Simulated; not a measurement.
# Ta2NF2 monolayer: a soft mode frozen in, part 2 of 3

Wanted: the energy along a soft mode of Ta2NF2 monolayer and the structure at the end.

DFT PBE, scalar-relativistic, plane waves, PAW; PAW set soft_1.

So far, highest frequency on the path or at a solved wavevector (cm⁻¹): step 2 (the dispersion) 609. Also lowest frequency on the path (cm⁻¹): step 2 -122.

### Step 5. Energy along the mode, all amplitudes (two of the runs are shown above)

An imaginary frequency means negative curvature, so the energy should fall and then rise again as anharmonic terms take over.

This step gave:

* depth at the lowest point sampled: 10.06 meV/atom
* largest atomic shift at that point: 0.22 Å

Energy from the parent against largest atomic shift:

```
largest atomic shift (Å)  energy from the parent (meV/atom)
                   0.000                                  0
                   0.040                             -0.548
                   0.080                              -2.07
                   0.140                              -5.51
                   0.220                              -10.1
                   0.320                              -8.54
                   0.450                               19.7
```

Displacement at unit largest shift by atom:

```
atom  x (Å)   y (Å)   z (Å)   size
  N1  0.000  -0.241  -0.970  0.999
  N2  0.000   0.241   0.970  0.999
 Ta3  0.000   0.342  -0.031  0.343
 Ta4  0.000  -0.342   0.031  0.343
 Ta5  0.000  -0.342   0.031  0.343
 Ta6  0.000   0.342  -0.031  0.343
  F7  0.000   0.119  -0.358  0.377
  F8  0.000  -0.119   0.358  0.377
  F9  0.000  -0.119   0.358  0.377
 F10  0.000   0.119  -0.358  0.377
```

The lowest of the steps tried is at 0.22 Å, 10.1 meV/atom below the parent; the bottom of the well need not coincide with a step.

### Step 6. Relaxing from the distorted cell

Starting from the lowest point found, all atoms and the cell are let go, so that strain and other modes of the same symmetry can join in.

Contents of input.yaml:

```yaml
crystal:
  lattice:
    - [3.3022391433, 0.0, 0.0]
    - [0.0, 5.7196459749, 0.0]
    - [0.0, 0.0, 33.2]
  atoms:
    - { symbol: "N", position: [0.5, 0.4907116275, 0.294774424] }
    - { symbol: "N", position: [0.0, 0.0092883725, 0.3076352146] }
    - { symbol: Ta, position: [0.0, 0.3464766875, 0.3308596976] }
    - { symbol: Ta, position: [0.5, 0.8201899792, 0.3312653725] }
    - { symbol: Ta, position: [0.5, 0.1535233125, 0.271549941] }
    - { symbol: Ta, position: [1.0, 0.6798100208, 0.2711442661] }
    - { symbol: F, position: [0.5, 0.1712274949, 0.3688053491] }
    - { symbol: F, position: [1.0, 0.6621058384, 0.3735441667] }
    - { symbol: F, position: [0.0, 0.3287725051, 0.2336042895] }
    - { symbol: F, position: [0.5, 0.8378941616, 0.2288654719] }
  periodic: [true, true, false]
kpoints:
  mp_grid: { grid: [12, 6, 1] }
hamiltonian:
  xc: pbe
  pseudopotentials: { kind: paw, paw: { folder: soft_1 } }
scf:
  occupations: { method: methfessel_paxton, width: 0.2 }
output:
  forces: true
  stress: true
  eigenvalues: true
  write_density: true
  write_potential: true
  elf: true
  volumetric_format: npy
relax:
  adjacent_minimum: "off"
  f_tol: 0.002
  max_steps: 120
  cell: { stress_2d_tol: 0.005 }
```

Launch:

```bash
$ dft run input.yaml --threads 8 --pin off --max-ram 16384MiB --backend cpu --events-out ev --progress --plain --runs-dir out
```

Numbers of over 12 decimals in the logs are rounded to 6 here.

The program printed:

```text
[...]
Crystal: 10 atoms, lattice volume = 627.070 Å³
Basis set: ecut = 420 eV, 12287 PW (Γ), exchange–correlation on 48×80×450 points (8 copies of the dense FFT grid, shifted against one another)
Bands: 55, of which v1, the nominal top of the filled ones, is band 45 counted from 1 (44 counted from 0)
Symmetry: 4 space group operations
[...]
k-points: 28 of 72
[...]
SCF iter   1: F=—  HF=-43745.560918 eV  |F-HF|=—  |Δ(HF+E_count)|=         —  Δρ=5.54e-2  dr2=2.68e1  ethr=3.10e-3  ⟨swp⟩=10.0  Hψ=9465  notcnv=0
[...]
SCF iter  12: F=-43738.581055 eV  HF=-43738.581055 eV  |F-HF|=1.83e-9  |Δ(HF+E_count)|=   2.05e-8  S|Δr|=    0.00e0  Δρ=9.52e-8  dr2=4.72e-11  ethr=1.00e-12  ⟨swp⟩=11.4  Hψ=13807  notcnv=0
SCF 1 converged in 12 iterations: F = -43738.581055 eV  dr2 = 4.72e-11
[...]
relax step   1: F+E_penalty+E_count = -43738.58105503 eV  Δ(F+E_penalty+E_count) = +0.000e0 eV  max|allowed force component| = 7.428e-1 eV/Å  Δτ_max = 0.0000 Å  P = -1.634 N/m  Ω = 627.070 Å³  fix = [c, alpha, beta]  reactions: c +0.000 N/m; alpha +0.000 N/m/rad  (12 SCF iters, dr2 threshold 1.00e-7 eV, accepted)
Crystal: 10 atoms, lattice volume = 600.704 Å³
Basis set: ecut = 420 eV, 11847 PW (Γ), exchange–correlation on 48×80×450 points (8 copies of the dense FFT grid, shifted against one another)
[...]
iter 1 solved again at ethr=3.80e-4 eV; its pass at ethr=3.10e-3 eV (dr2=3.42e-1 eV) is discarded
[...]
SCF iter   7: F=-43738.783432 eV  HF=-43738.783432 eV  |F-HF|=1.32e-7  |Δ(HF+E_count)|=   3.51e-6  S|Δr|=    0.00e0  Δρ=9.81e-6  dr2=3.70e-7  ethr=1.11e-9  ⟨swp⟩=37.5  Hψ=23104  notcnv=0
SCF 2 converged in 7 iterations: F = -43738.783432 eV  dr2 = 3.70e-7
relax step   2: F+E_penalty+E_count = -43738.78343223 eV  Δ(F+E_penalty+E_count) = -2.024e-1 eV  max|allowed force component| = 8.678e-1 eV/Å  Δτ_max = 0.1398 Å  P = -2.170 N/m  Ω = 600.704 Å³  energy of the carried Pulay correction = +1.052e-2 eV  fix = [c, alpha, beta]  reactions: c +0.000 N/m; alpha +0.000 N/m/rad  (7 SCF iters, dr2 threshold 1.00e-6 eV, accepted)
Crystal: 10 atoms, lattice volume = 565.136 Å³
Basis set: ecut = 420 eV, 11051 PW (Γ), exchange–correlation on 48×80×450 points (8 copies of the dense FFT grid, shifted against one another)
[...]
SCF iter   8: F=-43738.837222 eV  HF=-43738.837221 eV  |F-HF|=3.30e-7  |Δ(HF+E_count)|=   3.24e-6  S|Δr|=    0.00e0  Δρ=3.84e-6  dr2=4.73e-8  ethr=1.11e-9  ⟨swp⟩=34.3  Hψ=22276  notcnv=0
SCF 3 converged in 8 iterations: F = -43738.837222 eV  dr2 = 4.73e-8
relax step   3: F+E_penalty+E_count = -43738.83722164 eV  Δ(F+E_penalty+E_count) = -5.379e-2 eV  max|allowed force component| = 1.502e0 eV/Å  Δτ_max = 0.1893 Å  P = +2.361 N/m  Ω = 565.136 Å³  energy of the carried Pulay correction = +2.545e-2 eV  fix = [c, alpha, beta]  reactions: c +0.000 N/m; alpha +0.000 N/m/rad  (8 SCF iters, dr2 threshold 1.00e-6 eV, accepted)
[... from here on, the SCF cycles and remarks between the steps are left out ...]
relax step   4: F+E_penalty+E_count = -43738.98797130 eV  Δ(F+E_penalty+E_count) = -1.507e-1 eV  max|allowed force component| = 7.262e-1 eV/Å  Δτ_max = 0.1227 Å  P = -1.101 N/m  Ω = 585.835 Å³  energy of the carried Pulay correction = +1.666e-2 eV  fix = [c, alpha, beta]  reactions: c +0.000 N/m; alpha +0.000 N/m/rad  (7 SCF iters, dr2 threshold 1.00e-6 eV, accepted)
relax step   5: F+E_penalty+E_count = -43739.09003873 eV  Δ(F+E_penalty+E_count) = -1.021e-1 eV  max|allowed force component| = 3.707e-1 eV/Å  Δτ_max = 0.0531 Å  P = -0.175 N/m  Ω = 578.618 Å³  energy of the carried Pulay correction = +1.969e-2 eV  fix = [c, alpha, beta]  reactions: c +0.000 N/m; alpha -0.000 N/m/rad  (7 SCF iters, dr2 threshold 1.00e-6 eV, accepted)
relax step   6: F+E_penalty+E_count = -43739.13183231 eV  Δ(F+E_penalty+E_count) = -4.179e-2 eV  max|allowed force component| = 4.047e-1 eV/Å  Δτ_max = 0.0796 Å  P = +0.789 N/m  Ω = 575.478 Å³  energy of the carried Pulay correction = +2.102e-2 eV  fix = [c, alpha, beta]  reactions: c +0.000 N/m; alpha -0.000 N/m/rad  (6 SCF iters, dr2 threshold 1.00e-6 eV, accepted)
relax step   7: F+E_penalty+E_count = -43739.15587435 eV  Δ(F+E_penalty+E_count) = -2.404e-2 eV  max|allowed force component| = 2.428e-1 eV/Å  Δτ_max = 0.0400 Å  P = +0.384 N/m  Ω = 577.413 Å³  energy of the carried Pulay correction = +2.020e-2 eV  fix = [c, alpha, beta]  reactions: c +0.000 N/m; alpha -0.000 N/m/rad  (6 SCF iters, dr2 threshold 1.00e-6 eV, accepted)
relax step   8: F+E_penalty+E_count = -43739.47300050 eV  Δ(F+E_penalty+E_count) = -3.171e-1 eV  max|allowed force component| = 4.553e-1 eV/Å  Δτ_max = 0.1955 Å  P = -0.724 N/m  Ω = 581.096 Å³  energy of the carried Pulay correction = +1.864e-2 eV  fix = [c, alpha, beta]  reactions: c +0.000 N/m; alpha -0.000 N/m/rad  (8 SCF iters, dr2 threshold 1.00e-6 eV, accepted)
relax step   9: F+E_penalty+E_count = -43739.76596335 eV  Δ(F+E_penalty+E_count) = -2.930e-1 eV  max|allowed force component| = 9.453e-1 eV/Å  Δτ_max = 0.1953 Å  P = +0.306 N/m  Ω = 577.209 Å³  energy of the carried Pulay correction = +2.029e-2 eV  fix = [c, alpha, beta]  reactions: c +0.000 N/m; alpha -0.000 N/m/rad  (10 SCF iters, dr2 threshold 1.00e-6 eV, accepted)
relax step  10: F+E_penalty+E_count = -43739.81033498 eV  Δ(F+E_penalty+E_count) = -4.437e-2 eV  max|allowed force component| = 1.195e0 eV/Å  Δτ_max = 0.0598 Å  P = +3.958 N/m  Ω = 564.121 Å³  energy of the carried Pulay correction = +2.589e-2 eV  fix = [c, alpha, beta]  reactions: c -0.000 N/m; alpha +0.000 N/m/rad  (7 SCF iters, dr2 threshold 1.00e-6 eV, accepted)
relax step  11: F+E_penalty+E_count = -43740.06084181 eV  Δ(F+E_penalty+E_count) = -2.505e-1 eV  max|allowed force component| = 7.678e-1 eV/Å  Δτ_max = 0.2000 Å  P = -0.618 N/m  Ω = 581.919 Å³  energy of the carried Pulay correction = +1.830e-2 eV  fix = [c, alpha, beta]  reactions: c +0.000 N/m; alpha +0.000 N/m/rad  (9 SCF iters, dr2 threshold 1.00e-6 eV, accepted)
relax step  12: F+E_penalty+E_count = -43740.12749646 eV  Δ(F+E_penalty+E_count) = -6.665e-2 eV  max|allowed force component| = 6.122e-1 eV/Å  Δτ_max = 0.0937 Å  P = -0.338 N/m  Ω = 582.437 Å³  energy of the carried Pulay correction = +1.808e-2 eV  fix = [c, alpha, beta]  reactions: c +0.000 N/m; alpha -0.000 N/m/rad  (6 SCF iters, dr2 threshold 1.00e-6 eV, accepted)
[...]
relax step  21: F+E_penalty+E_count = -43740.24784474 eV  Δ(F+E_penalty+E_count) = +9.096e-6 eV  max|allowed force component| = 4.917e-4 eV/Å  Δτ_max = 0.0001 Å  P = +0.001 N/m  Ω = 587.241 Å³  energy of the carried Pulay correction = +1.607e-2 eV  fix = [c, alpha, beta]  reactions: c -0.000 N/m; alpha +0.000 N/m/rad  (5 SCF iters, dr2 threshold 1.63e-10 eV, accepted)
relax step  22: F+E_penalty+E_count = -43740.27808527 eV  Δ(F+E_penalty+E_count) = -3.024e-2 eV  max|allowed force component| = 2.007e-3 eV/Å  Δτ_max = 0.0000 Å  P = +0.332 N/m  Ω = 587.241 Å³  fix = [c, alpha, beta]  reactions: c +0.000 N/m; alpha -0.000 N/m/rad  stress off target by 7.79e-1 N/m on what of the cell is left free  SCF on the basis re-selected at this cell (its energy is not comparable with the rows above)  (10 SCF iters)
relax step  23: F+E_penalty+E_count = -43740.27986466 eV  Δ(F+E_penalty+E_count) = -1.779e-3 eV  max|allowed force component| = 3.240e-2 eV/Å  Δτ_max = 0.0116 Å  P = -0.004 N/m  Ω = 589.507 Å³  energy of the carried Pulay correction = -1.000e-3 eV  fix = [c, alpha, beta]  reactions: c +0.000 N/m; alpha -0.000 N/m/rad  (6 SCF iters, dr2 threshold 6.93e-7 eV, accepted)
relax step  24: F+E_penalty+E_count = -43740.27990713 eV  Δ(F+E_penalty+E_count) = -4.247e-5 eV  max|allowed force component| = 2.262e-2 eV/Å  Δτ_max = 0.0031 Å  P = -0.026 N/m  Ω = 589.609 Å³  energy of the carried Pulay correction = -1.049e-3 eV  fix = [c, alpha, beta]  reactions: c -0.000 N/m; alpha +0.000 N/m/rad  (5 SCF iters, dr2 threshold 6.56e-8 eV, accepted)
relax step  25: F+E_penalty+E_count = -43740.27995201 eV  Δ(F+E_penalty+E_count) = -4.488e-5 eV  max|allowed force component| = 6.403e-3 eV/Å  Δτ_max = 0.0009 Å  P = +0.024 N/m  Ω = 589.563 Å³  energy of the carried Pulay correction = -1.030e-3 eV  fix = [c, alpha, beta]  reactions: c +0.000 N/m; alpha -0.000 N/m/rad  (5 SCF iters, dr2 threshold 3.20e-8 eV, accepted)
relax step  26: F+E_penalty+E_count = -43740.27993238 eV  Δ(F+E_penalty+E_count) = +1.963e-5 eV  max|allowed force component| = 2.331e-3 eV/Å  Δτ_max = 0.0004 Å  P = -0.001 N/m  Ω = 589.622 Å³  energy of the carried Pulay correction = -1.055e-3 eV  fix = [c, alpha, beta]  reactions: c +0.000 N/m; alpha +0.000 N/m/rad  (5 SCF iters, dr2 threshold 2.56e-9 eV, accepted)
relax step  27: F+E_penalty+E_count = -43740.27993655 eV  Δ(F+E_penalty+E_count) = -4.170e-6 eV  max|allowed force component| = 1.707e-3 eV/Å  Δτ_max = 0.0001 Å  P = +0.001 N/m  Ω = 589.613 Å³  energy of the carried Pulay correction = -1.051e-3 eV  fix = [c, alpha, beta]  reactions: c +0.000 N/m; alpha -0.000 N/m/rad  (5 SCF iters, dr2 threshold 3.40e-10 eV, accepted)
relax step  28: F+E_penalty+E_count = -43740.28108446 eV  Δ(F+E_penalty+E_count) = -1.148e-3 eV  max|allowed force component| = 1.691e-3 eV/Å  Δτ_max = 0.0000 Å  P = +0.017 N/m  Ω = 589.613 Å³  fix = [c, alpha, beta]  reactions: c +0.000 N/m; alpha -0.000 N/m/rad  stress off target by 3.47e-2 N/m on what of the cell is left free  SCF on the basis re-selected at this cell (its energy is not comparable with the rows above)  (8 SCF iters)
relax step  29: F+E_penalty+E_count = -43740.28104274 eV  Δ(F+E_penalty+E_count) = +4.171e-5 eV  max|allowed force component| = 1.256e-3 eV/Å  Δτ_max = 0.0004 Å  P = -0.001 N/m  Ω = 589.718 Å³  energy of the carried Pulay correction = -4.660e-5 eV  fix = [c, alpha, beta]  reactions: c +0.000 N/m; alpha -0.000 N/m/rad  (6 SCF iters, dr2 threshold 1.37e-9 eV, accepted)
[...]
SCF iter   1: F=—  HF=-43740.281229 eV  |F-HF|=—  |Δ(HF+E_count)|=         —  Δρ=9.54e-6  dr2=1.82e-8  ethr=1.75e-7  ⟨swp⟩=7.2  Hψ=17814  notcnv=0
eigensolver tolerance schedule: the retry pair's looser diagonalisation over-reported the residual by 8656.94 of it (diagonalisation noise at 0.96 of the residual, at the tolerance the schedule requests for it); recorded, not acted on — ethr = c·dr2/N_el stays at c = 1.0e-1
SCF iter   2: F=—  HF=-43740.281088 eV  |F-HF|=—  |Δ(HF+E_count)|=   1.42e-4  S|Δr|=    0.00e0  Δρ=2.53e-6  dr2=2.13e-8  ethr=2.02e-11  ⟨swp⟩=7.4  Hψ=7655  notcnv=0
[...]
SCF iter   7: F=-43740.281088 eV  HF=-43740.281088 eV  |F-HF|=7.28e-11  |Δ(HF+E_count)|=  1.75e-10  S|Δr|=    0.00e0  Δρ=5.35e-9  dr2=1.12e-13  ethr=1.00e-12  ⟨swp⟩=11.7  Hψ=11328  notcnv=0
SCF 30 converged in 7 iterations: F = -43740.281088 eV  dr2 = 1.12e-13
relax step  30: F+E_penalty+E_count = -43740.28108752 eV  Δ(F+E_penalty+E_count) = -4.477e-5 eV  max|allowed force component| = 1.256e-3 eV/Å  Δτ_max = 0.0000 Å  P = -0.001 N/m  Ω = 589.718 Å³  fix = [c, alpha, beta]  reactions: c +0.000 N/m; alpha -0.000 N/m/rad  stress off target by 2.14e-3 N/m on what of the cell is left free  SCF on the basis re-selected at this cell (its energy is not comparable with the rows above)  (7 SCF iters)
[...]
WARN: The output density's exchange-correlation potential varies sharply where the density is thin. Do not read a vacuum level from v_tot or v_xc, or from such a field of the output density. On a cell that repeats whose density bears no net charge and no dipole along the vacuum's axis use v_es (v_loc + v_h of the components); under efield.dipole_correction with no amplitude use v_es + v_field, which holds any externa [...]
SCF converged after 7 iterations
[...]
Free energy (F): -43740.281088 eV
[...]
Internal energy: -43740.280220 eV  (E = F + TS)
E sigma→0 (E₀):  -43740.280871 eV
Entropy (-TS):   -0.000867 eV (-0.087 meV/atom)
Fermi energy:    -4.496730 eV
[...]
--- Forces (eV/Å), atoms counted from 1 ---
  atom   1  N      0.00000000    -0.00026095     0.00033355
  atom   2  N      0.00000000     0.00026095    -0.00033355
  atom   3  Ta     0.00000000     0.00023440     0.00037286
  atom   4  Ta     0.00000000    -0.00079902     0.00065100
  atom   5  Ta     0.00000000    -0.00023440    -0.00037286
  atom   6  Ta     0.00000000     0.00079902    -0.00065100
  atom   7  F      0.00000000     0.00020548    -0.00084694
  atom   8  F      0.00000000     0.00049426    -0.00125570
  atom   9  F      0.00000000    -0.00020548     0.00084694
  atom  10  F      0.00000000    -0.00049426     0.00125570
  max |Σ_I F_I| component: 2.17e-19 eV/Å
--- 2D stress c σ (N/m, compression-positive) ---
       -0.002144       0.000000       0.000000
        0.000000       0.000931       0.000000
        0.000000       0.000000       0.000000
  P = ½ c Tr σ = -0.0006 N/m
--- Band table (eV; the first three rows and the last of 28) ---
  k-point 0: bands = [... 41 lower, -7.5084, -6.4723, -6.0874, -5.6142, -4.4466, -3.6185, -3.4678, -2.8472, ... 6 higher]
  k-point 1: bands = [... 41 lower, -7.4854, -6.6338, -6.1259, -5.6372, -4.8680, -3.4715, -3.2900, -2.7857, ... 6 higher]
  k-point 2: bands = [... 41 lower, -7.2580, -6.8867, -6.3500, -5.6983, -5.2780, -3.4651, -2.9755, -2.8806, ... 6 higher]
  k-point 27: bands = [... 41 lower, -6.4703, -5.8795, -5.8795, -3.8785, -3.8785, -2.7060, -2.7060, -2.2081, ... 6 higher]
  ° read free of the cell's end (the report's vacuum.weakly_bound_levels)
--- Relaxed structure (27 steps of the walk, 27 accepted, 3 SCFs on fresh bases) ---
  F+E_penalty+E_count = -43740.28108752 eV   max|allowed force component| = 1.256e-3 eV/Å   (the final SCF, on the basis selected at the relaxed cell)
  cell:  # Å, volume = 589.7180 Å³
    - [2.828482, 0.0, 0.0]
    - [0.0, 6.279902, 0]
    - [0.0, 0, 33.2]
  atoms:
    - { symbol: N, position: [0.5, 0.420351, 0.281124] }
    - { symbol: N, position: [0, 0.079649, 0.321285] }
    - { symbol: Ta, position: [0, 0.398391, 0.335360] }
    - { symbol: Ta, position: [0.5, 0.838106, 0.336008] }
    - { symbol: Ta, position: [0.5, 0.101609, 0.267049] }
    - { symbol: Ta, position: [1.0, 0.661894, 0.266402] }
    - { symbol: F, position: [0.5, 0.322479, 0.381560] }
    - { symbol: F, position: [1.0, 0.704137, 0.378097] }
    - { symbol: F, position: [0, 0.177521, 0.220850] }
    - { symbol: F, position: [0.5, 0.795863, 0.224312] }
```

Run time: 6.7 min. Hardware: 8 threads of Arm Neoverse V2, shared host; peak memory 2.2 GiB.

Relaxation path (22 of 30):

```
step  energy less that of the first step (eV)  largest force component (eV/Å)  volume (Å³)
   1                                   0.0000                          0.7428       627.07
   2                                  -0.2024                          0.8678       600.70
   4                                  -0.4069                          0.7262       585.83
   5                                  -0.5090                          0.3707       578.62
   7                                  -0.5748                          0.2428       577.41
   8                                  -0.8919                          0.4553       581.10
   9                                  -1.1849                          0.9453       577.21
  11                                  -1.4798                          0.7678       581.92
  12                                  -1.5464                          0.6122       582.44
  13                                  -1.6167                          0.2748       585.47
  15                                  -1.6580                          0.1880       587.20
  16                                  -1.6642                          0.1074       585.88
  18                                  -1.6648                          0.1206       587.02
  19                                  -1.6668                          0.0054       587.28
  20                                  -1.6668                          0.0015       587.22
 22*                                  -1.6970                          0.0020       587.24
  23                                  -1.6988                          0.0324       589.51
  24                                  -1.6989                          0.0226       589.61
  26                                  -1.6989                          0.0023       589.62
  27                                  -1.6989                          0.0017       589.61
  29                                  -1.7000                          0.0013       589.72
 30*                                  -1.7000                          0.0013       589.72
```

Relaxation steps marked * repeat the geometry before them on a plane-wave basis chosen anew for their cell, so energy and pressure can jump there. Other such steps can lie between the rows shown.

The run keeps the 4 symmetry operations that it works with, so distortions that break them were not tested.

| cell as run | before | after | change |
| --- | --- | --- | --- |
| a (Å) | 3.302 | 2.828 | -14.3 % |
| b (Å) | 5.720 | 6.280 | +9.8 % |

The atoms that moved most (Å, along periodic axes as changes of fractional coordinates times the final cell, across vacuum about the mean position):

```
atom     dx      dy      dz  length
  F9  0.000  -0.950  -0.423   1.040
  F7  0.000   0.950   0.423   1.040
  N1  0.000  -0.442  -0.453   0.633
  N2  0.000   0.442   0.453   0.633
 Ta3  0.000   0.326   0.149   0.359
 Ta5  0.000  -0.326  -0.149   0.359
 F10  0.000  -0.264  -0.151   0.304
  F8  0.000   0.264   0.151   0.304
```

The relaxed structure:

```
N Ta F
1.0
     2.82848    0.00000    0.00000
     0.00000    6.27990    0.00000
     0.00000    0.00000   33.20000
N Ta F
2 4 4
Direct
  0.50000 0.42035 0.28112
  0.00000 0.07965 0.32129
  0.00000 0.39839 0.33536
  0.50000 0.83811 0.33601
  0.50000 0.10161 0.26705
  0.00000 0.66189 0.26640
  0.50000 0.32248 0.38156
  0.00000 0.70414 0.37810
  0.00000 0.17752 0.22085
  0.50000 0.79586 0.22431
```

This step gave:

```
area per atom : 1.776 Å²
```

(Continued in part 3 of 3.)

[Logs are printed without paths, hosts, clocks, repeated set-up lines and the standing remarks that a program may print on its own settings, such as how far it seeks lower states.]

[Hosts, paths, dates, database ids (printed as entryN), source tags and the programs' standing remarks are cut or masked in the printed files.]
